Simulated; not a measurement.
# Ca on Pt(100): change of the work function, part 2 of 6

How does Ca on the hollow site change the work function of Pt(100) as the layer fills?

Plane-wave DFT, r2SCAN, built-in PAW (the session's first sound run).

So far, work function, upper face (eV): step 2 (the clean slab) 5.70.

## Step 3: The covered slab, coverage 0.25 ML

System of this step: Ca/Pt(100). The cell holds 17 atoms: 16 Pt and 1 Ca. Cell: a = 5.544 Å, b = 5.544 Å, c = 26.468 Å, α = 90.0°, β = 90.0°, γ = 90.0°. Vacuum lies along c.

The clean slab as it ended is repeated in the plane and the adsorbate is set on one face; the cell's size fixes the coverage, and the k-mesh shrinks with it to keep the sampling density about even. Adsorbate and upper layers relax, since the dipole depends on the height.

The input, input.yaml:

```yaml
crystal:
  lattice:
    - [5.5437171646, 0.0, 0.0]
    - [0.0, 5.5437171646, 0.0]
    - [0.0, 0.0, 26.4676350513]
  atoms:
    - { symbol: Pt, position: [0.25, 0.25, 0.3400379362] }
    - { symbol: Pt, position: [0.0, 0.0, 0.4140906423] }
    - { symbol: Pt, position: [0.25, 0.25, 0.4880785169] }
    - { symbol: Pt, position: [0.0, 0.0, 0.560784685] }
    - { symbol: Pt, position: [0.25, 0.75, 0.3400379362] }
    - { symbol: Pt, position: [0.0, 0.5, 0.4140906423] }
    - { symbol: Pt, position: [0.25, 0.75, 0.4880785169] }
    - { symbol: Pt, position: [0.0, 0.5, 0.560784685] }
    - { symbol: Pt, position: [0.75, 0.25, 0.3400379362] }
    - { symbol: Pt, position: [0.5, 0.0, 0.4140906423] }
    - { symbol: Pt, position: [0.75, 0.25, 0.4880785169] }
    - { symbol: Pt, position: [0.5, 0.0, 0.560784685] }
    - { symbol: Pt, position: [0.75, 0.75, 0.3400379362] }
    - { symbol: Pt, position: [0.5, 0.5, 0.4140906423] }
    - { symbol: Pt, position: [0.75, 0.75, 0.4880785169] }
    - { symbol: Pt, position: [0.5, 0.5, 0.560784685] }
    - { symbol: Ca, position: [0.25, 0.25, 0.6599620638] }
kpoints:
  mp_grid: { grid: [6, 6, 1] }
hamiltonian:
  xc: r2scan
scf:
  occupations: { method: fermi_dirac, width: 0.1 }
  convergence: { dr2_threshold: 1.0e-08 }
efield:
  axis: 3
  dipole_correction: true
  ramp_position: 0.97
  ramp_width: 0.06
relax:
  f_tol: 0.02
  max_steps: 60
  constraints: [{ sites: [0, 1, 4, 5, 8, 9, 12, 13] }]
output:
  bader: true
  dos: { projected: true, e_range: [-8, 4] }
  write_potential: true
  write_density: true
  volumetric_format: npy
  elf: true
```

The run is started by

```console
dft run input.yaml --threads 4 --pin off --max-ram 12288MiB --backend cpu --events-out ev --progress --plain --runs-dir out
```

Numbers of over 12 decimals in the logs are rounded to 6 here.

Output:

```text
[...]
Crystal: 17 atoms, lattice volume = 813.425 Å³
Basis set: ecut = 500 eV, 20653 PW (Γ), exchange–correlation on 180×180×800 points (64 copies of the dense FFT grid, shifted against one another)
Bands: 179, of which v1, the nominal top of the filled ones, is band 149 counted from 1 (148 counted from 0)
Symmetry: 8 space group operations
[...]
k-points: 10 of 36
[...]
SCF iter   1: F=—  HF=-202404.909524 eV  |F-HF|=—  |Δ(HF+E_count)|=         —  Δρ=1.30e-2  dr2=1.37e1  dr2_τ=2.86e-1  ethr=1.77e-3  p=0.517 e·Å  D=1.15e-1 V/Å  ΔV_dip=-3.04 eV  dr2_dipole=5.97e0  V_vac-E_F(+/−)=2.47/5.51 eV  ⟨swp⟩=8.4  Hψ=8130  notcnv=0  defer=41
[...]
SCF iter  14: F=-202404.828123 eV  HF=-202404.828123 eV  |F-HF|=2.18e-9  |Δ(HF+E_count)|=   1.78e-8  Δρ=4.49e-7  dr2=5.78e-9  dr2_τ=2.08e-10  ethr=3.36e-12  p=0.544 e·Å  D=1.21e-1 V/Å  ΔV_dip=-3.21 eV  dr2_dipole=5.77e-10  V_vac-E_F(+/−)=2.51/5.72 eV  ⟨swp⟩=15.0  Hψ=14242  notcnv=0
SCF 1 converged in 14 iterations: F = -202404.828123 eV  dr2 = 5.78e-9
[...]
relax step   1: F+E_penalty+E_count = -202404.82812347 eV  Δ(F+E_penalty+E_count) = +0.000e0 eV  max|allowed force component| = 2.380e0 eV/Å  Δτ_max = 0.0000 Å  (14 SCF iters, accepted)
[...]
SCF iter  14: F=-202405.389805 eV  HF=-202405.389805 eV  |F-HF|=1.16e-9  |Δ(HF+E_count)|=  2.04e-10  Δρ=3.02e-7  dr2=1.87e-9  dr2_τ=2.63e-11  ethr=3.36e-12  p=0.605 e·Å  D=1.35e-1 V/Å  ΔV_dip=-3.56 eV  dr2_dipole=4.76e-12  V_vac-E_F(+/−)=2.16/5.72 eV  ⟨swp⟩=9.3  Hψ=10650  notcnv=0
SCF 2 converged in 14 iterations: F = -202405.389805 eV  dr2 = 1.87e-9
relax step   2: F+E_penalty+E_count = -202405.38980493 eV  Δ(F+E_penalty+E_count) = -5.617e-1 eV  max|allowed force component| = 1.983e0 eV/Å  Δτ_max = 0.1908 Å  (14 SCF iters, accepted)
[...]
SCF iter  13: F=-202405.738838 eV  HF=-202405.738838 eV  |F-HF|=5.88e-9  |Δ(HF+E_count)|=   6.46e-9  Δρ=5.02e-7  dr2=8.89e-9  dr2_τ=1.59e-10  ethr=3.36e-12  p=0.662 e·Å  D=1.47e-1 V/Å  ΔV_dip=-3.90 eV  dr2_dipole=5.08e-11  V_vac-E_F(+/−)=1.83/5.73 eV  ⟨swp⟩=15.4  Hψ=12260  notcnv=0
SCF 3 converged in 13 iterations: F = -202405.738838 eV  dr2 = 8.89e-9
[...]
relax step   3: F+E_penalty+E_count = -202405.73883781 eV  Δ(F+E_penalty+E_count) = -3.490e-1 eV  max|allowed force component| = 1.044e0 eV/Å  Δτ_max = 0.1966 Å  (13 SCF iters, accepted)
[...]
relax step   4: F+E_penalty+E_count = -202405.83869115 eV  Δ(F+E_penalty+E_count) = -9.985e-2 eV  max|allowed force component| = 2.565e-1 eV/Å  Δτ_max = 0.1990 Å  (13 SCF iters, accepted)
SCF iter   1: F=—  HF=-202405.657764 eV  |F-HF|=—  |Δ(HF+E_count)|=         —  Δρ=1.49e-3  dr2=1.29e-1  dr2_τ=5.11e-1  ethr=2.04e-4  p=0.675 e·Å  D=1.50e-1 V/Å  ΔV_dip=-3.97 eV  dr2_dipole=4.69e-2  V_vac-E_F(+/−)=1.75/5.72 eV  ⟨swp⟩=2.6  Hψ=3174  notcnv=0  defer=105
[...]
SCF iter  10: F=-202405.848857 eV  HF=-202405.848857 eV  |F-HF|=1.66e-9  |Δ(HF+E_count)|=   7.63e-9  Δρ=7.87e-7  dr2=6.81e-9  dr2_τ=3.59e-10  ethr=3.36e-12  p=0.676 e·Å  D=1.50e-1 V/Å  ΔV_dip=-3.98 eV  dr2_dipole=3.27e-15  V_vac-E_F(+/−)=1.75/5.73 eV  ⟨swp⟩=13.0  Hψ=13433  notcnv=0
SCF 5 converged in 10 iterations: F = -202405.848857 eV  dr2 = 6.81e-9
[...]
relax step   5: F+E_penalty+E_count = -202405.84885672 eV  Δ(F+E_penalty+E_count) = -1.017e-2 eV  max|allowed force component| = 1.862e-2 eV/Å  Δτ_max = 0.0235 Å  (10 SCF iters, accepted)
NSCF: frozen V_eff on 10 k-points
[...]
SCF iter   2: F=-202405.848857 eV  HF=-202405.848857 eV  |F-HF|=2.79e-9  |Δ(HF+E_count)|=   2.12e-9  Δρ=3.89e-7  dr2=4.77e-9  dr2_τ=1.80e-10  ethr=2.29e-12  p=0.676 e·Å  D=1.50e-1 V/Å  ΔV_dip=-3.98 eV  dr2_dipole=1.78e-10  V_vac-E_F(+/−)=1.75/5.73 eV  ⟨swp⟩=9.4  Hψ=11897  notcnv=0
SCF 6 converged in 2 iterations: F = -202405.848857 eV  dr2 = 4.77e-9
[...]
SCF converged after 2 iterations
Free energy (F): -202405.848857 eV
[...]
Internal energy: -202405.052065 eV  (E = F + TS)
E sigma→0 (E₀):  -202405.450461 eV
Entropy (-TS):   -0.796792 eV (-46.870 meV/atom)
Fermi energy:    4.603256 eV
Dipole field:    D = 0.150347 V/Å  (p = 0.675851 e·Å, saw-weighted, corrected)
Work function:   Φ+ = 1.7481 eV   Φ− = 5.7274 eV
[...]
--- Forces (eV/Å), atoms counted from 1 ---
  atom   1  Pt     0.00000000     0.00000000     0.24550092
  atom   2  Pt     0.09291384     0.09291384    -0.21387889
  atom   3  Pt    -0.00000000     0.00000000    -0.01078704
  atom   4  Pt    -0.01241838    -0.01241838     0.01866177
  atom   5  Pt     0.00000000     0.00000000     0.18425222
  atom   6  Pt     0.09291384    -0.09291384    -0.21387889
  atom   7  Pt     0.00000000     0.00000000    -0.00404189
  atom   8  Pt    -0.01241838     0.01241838     0.01866177
  atom   9  Pt    -0.00000000     0.00000000     0.18425222
  atom  10  Pt    -0.09291384     0.09291384    -0.21387889
  atom  11  Pt     0.00000000     0.00000000    -0.00404189
  atom  12  Pt     0.01241838    -0.01241838     0.01866177
  atom  13  Pt     0.00000000     0.00000000     0.17118884
  atom  14  Pt    -0.09291384    -0.09291384    -0.21387889
  atom  15  Pt    -0.00000000     0.00000000     0.00593733
  atom  16  Pt     0.01241838     0.01241838     0.01866177
  atom  17  Ca    -0.00000000     0.00000000     0.00861974
  max |Σ_I F_I| component: 1.19e-5 eV/Å
--- Band table (eV; the first three rows and the last of 10) ---
  k-point 0: bands = [... 145 lower, 4.6642, 4.8223, 4.8223, 5.1439, 5.1469, 5.3727, 5.6185, 5.6860, ... 26 higher]
  k-point 1: bands = [... 145 lower, 4.5485, 4.5857, 4.7584, 4.7585, 4.8172, 4.8904, 5.0665, 5.2796, ... 26 higher]
  k-point 2: bands = [... 145 lower, 4.4665, 4.5065, 4.5157, 4.6031, 4.6375, 4.7928, 4.8841, 4.8927, ... 26 higher]
  k-point 9: bands = [... 145 lower, 3.6317, 3.6351, 3.6351, 4.5694, 4.5967, 4.5967, 4.6765, 4.6914, ... 26 higher]
--- Relaxed structure (5 steps of the walk, 5 accepted, 0 SCFs on fresh bases) ---
  F+E_penalty+E_count = -202405.84885672 eV   max|allowed force component| = 1.862e-2 eV/Å
  atoms:
    - { symbol: Pt, position: [0.25, 0.25, 0.3400379362] }
    - { symbol: Pt, position: [0.0, 0.0, 0.4140906423] }
    - { symbol: Pt, position: [0.25, 0.25, 0.489622] }
    - { symbol: Pt, position: [-0.00428215, -0.00428215, 0.563424] }
    - { symbol: Pt, position: [0.25, 0.75, 0.3400379362] }
    - { symbol: Pt, position: [0.0, 0.5, 0.4140906423] }
    - { symbol: Pt, position: [0.25, 0.75, 0.488884] }
    - { symbol: Pt, position: [-0.00428215, 0.504282, 0.563424] }
    - { symbol: Pt, position: [0.75, 0.25, 0.3400379362] }
    - { symbol: Pt, position: [0.5, 0.0, 0.4140906423] }
    - { symbol: Pt, position: [0.75, 0.25, 0.488884] }
    - { symbol: Pt, position: [0.504282, -0.00428215, 0.563424] }
    - { symbol: Pt, position: [0.75, 0.75, 0.3400379362] }
    - { symbol: Pt, position: [0.5, 0.5, 0.4140906423] }
    - { symbol: Pt, position: [0.75, 0.75, 0.487043] }
    - { symbol: Pt, position: [0.504282, 0.504282, 0.563424] }
    - { symbol: Ca, position: [0.25, 0.25, 0.637863] }
--- Bader charges: 17 sites ---
  site symbol  charge [e]  shift [e]
     0     Pt     -0.0566     0.0000
     1     Pt      0.0593     0.0000
     2     Pt      0.0377     0.0000
     3     Pt     -0.3537     0.0000
     4     Pt     -0.0592     0.0000
     5     Pt      0.0593     0.0000
     6     Pt      0.0297     0.0000
     7     Pt     -0.3537     0.0000
     8     Pt     -0.0592     0.0000
     9     Pt      0.0593     0.0000
    10     Pt      0.0297     0.0000
    11     Pt     -0.3537     0.0000
    12     Pt     -0.0572     0.0000
    13     Pt      0.0593     0.0000
    14     Pt      0.0097     0.0000
    15     Pt     -0.3537     0.0000
    16     Ca      1.3028     0.0000
  estimated error of the sums over rays = 5.3e-4 e
```

The job ended after 9.6 min (4 threads of Arm Neoverse V2, shared host; peak memory 6 GiB).

Step by step:

| step | energy less that of the first step (eV) | largest force component (eV/Å) |
| --- | --- | --- |
| 1 | 0.0000 | 2.3798 |
| 2 | -0.5617 | 1.9831 |
| 3 | -0.9107 | 1.0436 |
| 4 | -1.0106 | 0.2565 |
| 5 | -1.0207 | 0.0186 |

The run keeps the 8 symmetry operations that it works with, so distortions that break them were not tested.

The atoms that moved most (Å):

| atom | dx | dy | dz | length |
| --- | --- | --- | --- | --- |
| Ca17 | 0.000 | 0.000 | -0.585 | 0.585 |
| Pt16 | 0.024 | 0.024 | 0.070 | 0.078 |
| Pt12 | 0.024 | -0.024 | 0.070 | 0.078 |
| Pt8 | -0.024 | 0.024 | 0.070 | 0.078 |
| Pt4 | -0.024 | -0.024 | 0.070 | 0.078 |
| Pt3 | 0.000 | 0.000 | 0.041 | 0.041 |
| Pt15 | 0.000 | 0.000 | -0.027 | 0.027 |
| Pt11 | 0.000 | 0.000 | 0.021 | 0.021 |

The relaxed structure:

```cif
data_structure
_symmetry_space_group_name_H-M 'P 1'
_symmetry_Int_Tables_number 1
_cell_length_a 5.5437
_cell_length_b 5.5437
_cell_length_c 26.4676
_cell_angle_alpha 90.000
_cell_angle_beta 90.000
_cell_angle_gamma 90.000
_cell_volume 813.42
loop_
_atom_site_label
_atom_site_type_symbol
_atom_site_fract_x
_atom_site_fract_y
_atom_site_fract_z
_atom_site_occupancy
Pt1 Pt 0.25000 0.25000 0.34004 1
Pt2 Pt 0.00000 0.00000 0.41409 1
Pt3 Pt 0.25000 0.25000 0.48962 1
Pt4 Pt 0.99572 0.99572 0.56342 1
Pt5 Pt 0.25000 0.75000 0.34004 1
Pt6 Pt 0.00000 0.50000 0.41409 1
Pt7 Pt 0.25000 0.75000 0.48888 1
Pt8 Pt 0.99572 0.50428 0.56342 1
Pt9 Pt 0.75000 0.25000 0.34004 1
Pt10 Pt 0.50000 0.00000 0.41409 1
Pt11 Pt 0.75000 0.25000 0.48888 1
Pt12 Pt 0.50428 0.99572 0.56342 1
Pt13 Pt 0.75000 0.75000 0.34004 1
Pt14 Pt 0.50000 0.50000 0.41409 1
Pt15 Pt 0.75000 0.75000 0.48704 1
Pt16 Pt 0.50428 0.50428 0.56342 1
Ca17 Ca 0.25000 0.25000 0.63786 1
```

Numbers from this step:

* energy at zero smearing: -202405.4505 eV
* work function, upper face: 1.748 eV
* work function, lower face: 5.727 eV
* dipole along the normal: 0.6759 e·Å
* step between the vacuum levels: -3.979 eV

Running mean over 1.96 Å of the planar mean; the ramp of the sawtooth is left out. Electron's electrostatic potential energy less the Fermi level against z:

z (Å), electron's electrostatic potential energy less the Fermi level (eV) and a bar from the least value:
```
      3.5        5.7 ##############################
      4.0        5.7 ##############################
      4.5        5.7 ##############################
      5.0        5.7 ##############################
      5.5        5.7 ##############################
      6.0        5.7 ##############################
      6.5        5.6 ##############################
      7.0        5.1 #############################
      7.5        2.7 #########################
      8.0       -2.8 ###############
      8.5       -8.5 ######
      9.0      -11.0 ##
      9.5      -11.5 #
     10.0      -11.7 
     10.5      -11.8 
     11.0      -11.9 
     11.5      -11.9 
     12.0      -11.9 
     12.5      -11.9 
     13.0      -11.9 
     13.5      -11.7 
     14.0      -11.6 #
     14.5      -11.5 #
     15.0      -11.1 #
     15.5       -8.7 #####
     16.0       -4.3 #############
     16.5       -0.8 ###################
     17.0       -0.1 ####################
     17.5        0.0 ####################
     18.0        0.7 #####################
     18.5        1.3 ######################
     19.0        1.6 #######################
     19.5        1.7 #######################
     20.0        1.7 #######################
     20.5        1.7 #######################
     21.0        1.7 #######################
     21.5        1.7 #######################
     22.0        1.7 #######################
     22.5        1.7 #######################
     23.0        1.7 #######################
```

The density of states has structure finer than the step of the table below, so its rows give means over 0.25 eV, whole bins alone (the curve runs from -8 to 1.98 eV). Peaks (eV: height): -4.990: 38.1, -3.610: 50.4, -3.520: 67.3, -3.130: 42.8, -2.590: 38.1, -2.230: 62.5, 0.060: 42.0.

Table of density of states by energy, zero at the Fermi level; means over each step:

| energy (eV) | density of states (states/eV a cell) |
| --- | --- |
| -7.75 | 2.53 |
| -7.50 | 3.51 |
| -7.25 | 3.58 |
| -7.00 | 8.86 |
| -6.75 | 9.55 |
| -6.50 | 11.5 |
| -6.25 | 20.6 |
| -6.00 | 18.9 |
| -5.75 | 22.1 |
| -5.50 | 18.6 |
| -5.25 | 16.3 |
| -5.00 | 17.5 |
| -4.75 | 17.6 |
| -4.50 | 19.0 |
| -4.25 | 24.3 |
| -4.00 | 22.1 |
| -3.75 | 19.3 |
| -3.50 | 40.2 |
| -3.25 | 28.3 |
| -3.00 | 23.1 |
| -2.75 | 12.4 |
| -2.50 | 27.3 |
| -2.25 | 36.4 |
| -2.00 | 22.4 |
| -1.75 | 24.8 |
| -1.50 | 27.7 |
| -1.25 | 26.4 |
| -1.00 | 24.9 |
| -0.75 | 31.3 |
| -0.50 | 23.4 |
| -0.25 | 22.6 |
| 0.00 | 27.3 |
| 0.25 | 16.7 |
| 0.50 | 8.81 |
| 0.75 | 8.49 |
| 1.00 | 6.45 |
| 1.25 | 7.35 |
| 1.50 | 4.69 |
| 1.75 | 6.77 |

Projected DOS per atom over height of the atomic layer and energy from the Fermi level. Layers: Pt4 Pt4 Pt4 Pt4 Ca from below.

Ten even steps from '_' (0.01 states/eV) to '@' (2.64 states/eV), each cell a mean:
```
________..
..______::
........::
::::::::..
++****==__
##++==++__
%%====**__
##--++##__
**====**__
@@==++%%__
++::::**__
******##__
++******__
==**++++__
========__
--====--__
--++==--__
::****--__
..++++..__
..----..__
__....____
__________
```
Columns: height of the atomic layer (Å) from 9 to 16.9; rows upwards: energy from the Fermi level (eV) from -7.96 to 1.95.

ELF in the ca plane at fractional y = 0.250, with atoms of Pt and Ca within 0.2 Å of it. It is the smooth field of the valence electrons, not physical close to the nuclei.

Ten even steps from '0' (0.00) to '9' (0.84), each cell a mean:
```
23332222232223332223333310000000000000000000
23555322222235643222222221000000000000000000
35777632112357775321111111100000000000000000
36777642112368776321111111000000000000000000
35777532112357775321111111100000000000000000
23555322222235543222222221000000000000000000
23332222332223332223333210000000000000000000
23332222332223332223343100000000100000000000
23343222222223432222331156520000110000000000
34676432112246764222211699961000111000000000
36777632112367776321103999983000111000000000
36777632112367776321103999983000111000000000
34676432122246764222211699961000111000000000
23343222222223432223331146520000110000000000
23332222332223332223343100000000100000000000
```
Columns run along c (16.0 Å, from fractional 0.30 to 0.90 of the cell), rows up along a (5.5 Å). Atoms in or near the plane, at fractional coordinates: Pt at (0.34, 0.25), Pt at (0.49, 0.25), Pt at (0.34, 0.75), Pt at (0.49, 0.75), Ca at (0.64, 0.25).

Electrostatic potential energy in the ca plane at fractional y = 0.250, with atoms of Pt and Ca within 0.2 Å of it. With pseudopotentials it is smooth inside the atoms' cores, unlike the true potential.

Values in eV, 8 rows by 16 columns, each cell a mean:
```
  1 -14   4   5  -2 -12   5   7   8   7   7   7   7   8   8   8
-23 -61  -3   7 -30 -58   1   9   9   8   8   7   7   8   8   8
-17 -52  -1   6 -23 -49   2   8   9   8   7   7   7   8   8   8
  4  -3   5   4   3  -2   6   6   7   6   6   7   7   8   8   8
  0 -14   4   5  -2 -12   5   6  -2  -8   3   6   7   7   8   8
-23 -61  -3   7 -28 -59   0   6 -26 -44   0   6   7   7   8   8
-17 -52  -1   6 -22 -50   2   6 -20 -34   1   6   7   7   8   8
  4  -3   5   5   3  -2   6   6   3  -1   4   6   7   7   8   8
```
Columns run along c (16.0 Å, from fractional 0.30 to 0.90 of the cell; values clipped at the 3rd and 97th percentile), rows up along a (5.5 Å). Atoms in or near the plane, at fractional coordinates: Pt at (0.34, 0.25), Pt at (0.49, 0.25), Pt at (0.34, 0.75), Pt at (0.49, 0.75), Ca at (0.64, 0.25).

Valence density in the ca plane at fractional y = 0.250, with atoms of Pt and Ca within 0.2 Å of it. It is the smooth field of the valence electrons, not physical close to the nuclei.

Ten steps, logarithmic in the rise over the least value, from '0' (0 e/Å³) to '9' (11 e/Å³), each cell a mean:
```
12343322222233432222221100000000000000000000
24676432222346764222211000000000000000000000
26899742112368986321111000000000000000000000
36999742112479997321110000000000000000000000
26898732112368986321111000000000000000000000
24676432222346764222211000000000000000000000
12333322222223432222221100000000000000000000
12233222332223332222222111000000000000000000
13455322222235543222222234310000000000000000
25788632222357875322222567631000000000000000
36999742112479997321113688741000000000000000
36999742112379997321113688741000000000000000
25788632222357875322222567531000000000000000
13455322222234543222222234210000000000000000
12233222332223332222222111000000000000000000
```
Columns run along c (16.0 Å, from fractional 0.30 to 0.90 of the cell), rows up along a (5.5 Å). Atoms in or near the plane, at fractional coordinates: Pt at (0.34, 0.25), Pt at (0.49, 0.25), Pt at (0.34, 0.75), Pt at (0.49, 0.75), Ca at (0.64, 0.25).

The relaxation took 5 steps and lowered the energy by 1.0 eV; the largest force on the free atoms ends at 0.019 eV/Å.

By hand: a sheet of dipoles makes a step −p/(ε₀A) in the electron's potential. With e/ε₀ = 180.95 V·Å, p = 0.6759 e·Å and A = 30.73 Å², that is −180.95 × (0.6759) / 30.73 = -3.979 eV, and the two vacuum levels of the run differ by -3.979 eV.

The covered face has 1.75 eV, -3.96 eV against the clean one; the bare back face has moved by +0.02 eV, a measure of how thin the slab is.

[end of part 2 of 6]

[Logs are printed without paths, hosts, clocks, repeated set-up lines and the standing remarks that a program may print on its own settings, such as how far it seeks lower states.]

[Hosts, paths, dates, database ids (printed as entryN), source tags and the programs' standing remarks are cut or masked in the printed files.]

[Maps of the electrostatic potential energy from the program leave out the sawtooth potential of an applied field or a dipole correction, so their vacuum need not be flat; planar profiles and work functions include it.]

[The density of states shown here was stored with 400 of the rows of the run's finer table, so its peaks can read low, often by over a quarter, or be missed, and its means over a window can be off by a tenth or more.]
